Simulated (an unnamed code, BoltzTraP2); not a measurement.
# Band extrema and thermoelectric coefficients of Ba2SeS (invented, alpha-NaFeO2 type), part 4 of 4

How do electrons and holes move in Ba2SeS (invented, alpha-NaFeO2 type)? Find the band edges, their curvature and the transport coefficients against doping.

unnamed code; DFT PBE, scalar-relativistic, plane waves, PAW.

So far. Step 6 (Effective masses): The refined gap is 2.080 eV, 33 meV under the value on the ground-state mesh, which misses an extremum. Spin–orbit coupling is left out, and with these heavy atoms it can move the edges and change the masses. Step 7 (Transport from the interpolated bands): The thermal density-of-states mass of electrons, 1.1 mₑ, agrees with 1.1 mₑ from the curvature and the valley count.

### Step 8. BoltzTraP2

BoltzTraP2 reads the same dense bands, as an independent check.

This step: DFT PBE, scalar-relativistic, plane waves, PAW; rigid bands, constant relaxation time (BoltzTraP2 26.3.1).

Run with:

```bash
$ btp2 -vv -n 2 interpolate -m 10 -e -0.11 -E 0.11 boltztrap.boltztrap
$ btp2 -vv -n 2 integrate interpolation.bt2 200:900:200
```

Numbers of over 12 decimals in the logs are rounded to 6 here.

Output:

```text
[... loader messages cut ...]
INFO    │ successfully loaded a VASP calculation
INFO    │ Fermi energy: 0.257176
INFO    │ Number of independent second-order linear response tensors: 2
INFO    │ Nvalence (before BANDANA) = 42.0
INFO    │ BANDANA output
INFO    │ 15 0.148007 0.173214 True
INFO    │ 16 0.169138 0.187515 True
INFO    │ 17 0.179690 0.189579 True
INFO    │ 18 0.186031 0.217184 True
INFO    │ 19 0.192655 0.218956 True
INFO    │ 20 0.194858 0.218956 True
INFO    │ 21 0.295397 0.369669 True
INFO    │ 22 0.336540 0.408080 True
INFO    │ 23 0.356242 0.426283 True
INFO    │ 24 0.356364 0.439571 True
INFO    │ Nvalence (after BANDANA chops off low and high lying bands) = 12.0
INFO    │ there are 580 irreducible k points in the input
INFO    │ 5800 irreducible k points have been requested
INFO    │ 12 unique rotations
INFO    │ 69600 total k points in the sphere
INFO    │ 6055 irreducible k points have been generated
INFO    │ the interpolation took 1.46 s
INFO    │ about to save the results to <dir>
INFO    │ saving the results took 0.275 s
INFO    │ successfully loaded a BT2 calculation
INFO    │ Fermi energy: 0.257176
INFO    │ sucessfully loaded interpolation.bt2
INFO    │ rebuilding the bands took 2.07 s
INFO    │ computing the DOS took 1.04 s
INFO    │ smoothing the DOS took 0.00057 s
INFO    │ Temperatures: [200. 400. 600. 800.]
INFO    │ Fermi level from DFT: 0.257176
INFO    │ Refined Fermi level: 0.257213
INFO    │ Intrinsic chemical potential for each T: [0.25721273 0.25721273 0.25721273 0.25721273]
INFO    │ Chemical potentials: [0.17127258 0.17158912 0.17190565 0.17222219 0.17253873 0.17285527
INFO    │  ...
INFO    │ computing the FD moments took 0.211 s
INFO    │ trace output file: interpolation.trace
INFO    │ conductivity/seebeck output file: interpolation.condtens
INFO    │ Hall coefficient output file: interpolation.halltens
INFO    │ JSON output file: interpolation.btj
```

Elapsed: 8 s, on 2 threads of AMD EPYC 9R45, shared host; peak memory 1.3 GiB; 11 s of CPU time.

Resolved: 1.6 or more steps of the interpolation mesh to the thermal or Fermi wavevector, and some 400 points in the thermal shell; interpolated between the rows of .condtens and .halltens to the stated doping; y agrees with x. Transport, by row, the first 40 of 48 rows:

```
T (K)  doping (cm^-3, + holes)  mu - E_VBM (eV)  S x (uV/K)  S z (uV/K)  sigma/tau x (1/(Ω m s))  sigma/tau z (1/(Ω m s))  kappa_e/tau x (W/(m K s))  kappa_e/tau z (W/(m K s))  R_H xyz, B along z (cm³/C)  resolved by the mesh
  200                 -1.00e21            2.399       -21.5       -22.6                  5.82e19                  5.74e19                    2.82e14                    2.76e14                    -0.00558                   yes
  200                 -3.00e20            2.225       -49.2       -48.7                  1.82e19                  1.82e19                    8.57e13                    8.49e13                     -0.0185                   yes
  200                 -1.00e20            2.148       -92.9       -94.4                  6.24e18                  6.16e18                    2.76e13                    2.74e13                     -0.0556                   yes
  200                 -3.00e19            2.103      -168.7      -168.8                  1.94e18                  1.91e18                    7.59e12                    7.57e12                      -0.183                   yes
  200                 -1.00e19            2.076      -255.1      -254.3                  6.53e17                  6.44e17                    2.42e12                    2.43e12                      -0.552                   yes
  200                 -1.00e18            2.033      -449.6      -447.8                  6.53e16                  6.47e16                    2.36e11                    2.38e11                       -5.53                   yes
  200                  1.00e18           0.0591       533.3       549.5                  2.96e16                  2.66e16                    1.31e11                    1.26e11                        5.22                   yes
  200                  1.00e19            0.018       339.2         355                  2.94e17                  2.66e17                    1.30e12                    1.26e12                       0.506                   yes
  200                  3.00e19          -0.0038       252.6       267.9                  8.71e17                  8.04e17                    3.88e12                    3.77e12                       0.158                   yes
  200                  1.00e20          -0.0336       169.5         183                  2.84e18                  2.75e18                    1.28e13                    1.25e13                      0.0403                   yes
  200                  3.00e20          -0.0727       108.9       114.8                  8.29e18                  8.71e18                    3.85e13                    3.89e13                      0.0118                   yes
  200                  1.00e21          -0.1407        68.7          66                  2.63e19                  2.81e19                    1.34e14                    1.41e14                     0.00384                   yes
  400                 -1.00e21            2.396         -44       -44.6                  5.79e19                  5.71e19                    5.39e14                    5.37e14                    -0.00557                   yes
  400                 -3.00e20            2.219       -93.2       -92.6                  1.81e19                  1.80e19                    1.57e14                    1.56e14                     -0.0185                   yes
  400                 -1.00e20            2.134      -160.5      -161.1                  6.18e18                  6.13e18                    5.00e13                    4.93e13                     -0.0554                   yes
  400                 -3.00e19            2.075      -251.7      -252.5                  1.88e18                  1.86e18                    1.44e13                    1.43e13                      -0.185                   yes
  400                 -1.00e19            2.031      -342.7      -343.2                  6.31e17                  6.24e17                    4.73e12                    4.70e12                      -0.553                   yes
  400                 -1.00e18             1.95      -539.4      -539.8                  6.33e16                  6.25e16                    4.69e11                    4.66e11                       -5.54                   yes
  400                  1.00e18           0.1647       663.8       672.7                  2.76e16                  2.76e16                    2.64e11                    2.55e11                         4.1                   yes
  400                  1.00e19           0.0847       466.6       475.1                  2.75e17                  2.76e17                    2.65e12                    2.55e12                       0.408                   yes
  400                  3.00e19           0.0453       374.3       382.3                  8.23e17                  8.30e17                    7.92e12                    7.66e12                       0.134                   yes
  400                  1.00e20          -0.0011       278.2       284.2                  2.72e18                  2.78e18                    2.63e13                    2.56e13                       0.039                   yes
  400                  3.00e20          -0.0511       200.9       202.8                  8.00e18                  8.36e18                    7.82e13                    7.75e13                      0.0126                   yes
  400                  1.00e21          -0.1231       137.8       134.6                  2.54e19                  2.67e19                    2.47e14                    2.50e14                     0.00388                   yes
  600                 -1.00e21            2.391         -65       -65.9                  5.73e19                  5.68e19                    7.75e14                    7.72e14                    -0.00557                   yes
  600                 -3.00e20            2.208      -129.2      -128.8                  1.80e19                  1.78e19                    2.22e14                    2.20e14                     -0.0185                   yes
  600                 -1.00e20            2.111        -207        -207                  6.10e18                  6.05e18                    7.11e13                    7.02e13                     -0.0555                   yes
  600                 -3.00e19            2.034      -303.7      -303.9                  1.85e18                  1.83e18                    2.09e13                    2.06e13                      -0.185                   yes
  600                 -1.00e19            1.973      -396.2      -396.5                  6.18e17                  6.12e17                    6.91e12                    6.83e12                      -0.555                   yes
  600                 -1.00e18            1.852      -593.7      -593.9                  6.18e16                  6.13e16                    6.87e11                    6.79e11                       -5.55                   yes
  600                  1.00e18           0.2924       746.1       746.6                  2.56e16                  2.62e16                    3.39e11                    3.22e11                        4.04                   yes
  600                  1.00e19           0.1729       548.2       548.6                  2.56e17                  2.62e17                    3.39e12                    3.22e12                       0.404                   yes
  600                  3.00e19           0.1153       454.6       454.8                  7.65e17                  7.86e17                    1.01e13                    9.63e12                       0.134                   yes
  600                  1.00e20           0.0502       354.4       353.7                  2.54e18                  2.61e18                    3.34e13                    3.18e13                      0.0401                   yes
  600                  3.00e20           -0.014       268.4       266.1                  7.49e18                  7.75e18                    9.68e13                    9.29e13                      0.0133                   yes
  600                  1.00e21          -0.0968       186.3       181.1                  2.39e19                  2.47e19                    2.90e14                    2.81e14                      0.0041                   yes
  800                 -1.00e21            2.384         -85       -85.8                  5.68e19                  5.64e19                    9.92e14                    9.87e14                    -0.00558                   yes
  800                 -3.00e20            2.192      -158.6      -158.5                  1.78e19                  1.76e19                    2.83e14                    2.81e14                     -0.0186                   yes
  800                 -1.00e20            2.081      -241.7      -241.8                  6.02e18                  5.97e18                    9.14e13                    9.07e13                     -0.0556                   yes
  800                 -3.00e19            1.985      -340.9        -341                  1.82e18                  1.80e18                    2.70e13                    2.68e13                      -0.185                   yes
```

Where its mesh resolves the carriers it lies within 1 µV/K of the own sums, in the mean over directions.

### Step 9. What came out

```yaml
gap: 2.080 eV, indirect
valence_band_maximum: Γ
conduction_band_minimum: F
electron_masses_m: 0.325, 0.329, 1.31
electron_valleys: 3
hole_masses_along_100_from_the_top_branch_down_m: 1.22, 0.292, 0.767
hole_masses_along_001_from_the_top_branch_down_m: 0.817, 0.817, 0.333
seebeck_coefficient_at_300_k_n_type_1e19_cm_minus3_x_y_z: -306, -306, -307 µV/K
seebeck_coefficient_at_300_k_p_type_1e19_cm_minus3_x_y_z: 411, 411, 425 µV/K
```

Ba2SeS (invented, alpha-NaFeO2 type) has an indirect gap of 2.08 eV at this level, from Γ to F, with conductivity masses of 0.44 mₑ (from the curvature) for electrons and 1.00 mₑ (thermal average) for holes. The conduction valley is strongly anisotropic: its heaviest mass is 4.0 times its lightest. The valence top is 2-fold degenerate, so holes have several branches whose masses depend on direction. At 1e20 cm⁻³ and 300 K the power factor over τ is larger for holes, by a factor of 1.4; equal relaxation times are assumed, which favours heavy bands. BoltzTraP2 and the finer own interpolation differ by 0 µV/K in the median over 12 shared points, 0 at most. Between 1e17 and 1e18 cm⁻³ the Seebeck coefficient of holes falls by 198 µV/K, the (k/e) ln 10 = 198 µV/K a decade of a non-degenerate gas. At 300 K and 1e18 cm⁻³ the holes give a Lorenz number of 2.29e-8 V²/K², against 1.86e-8 for one parabolic band: non-parabolic or further bands raise it, and so does an edge that the interpolation resolves poorly, so the value is rough. Semilocal functionals usually give gaps that are too small, and light masses that are too light along with them. Spin–orbit coupling is left out, which can shift and split bands of the heavier elements. The structure was built on a prototype and is not known to exist; its stability against other structures was not tested.

[Launcher and loader lines and one remark on files are left out of these logs.]

[Logs are printed without paths, hosts, clocks, repeated set-up lines and the standing remarks that a program may print on its own settings, such as how far it seeks lower states.]

[Hosts, paths, dates, database ids (printed as entryN), source tags and the programs' standing remarks are cut or masked in the printed files.]
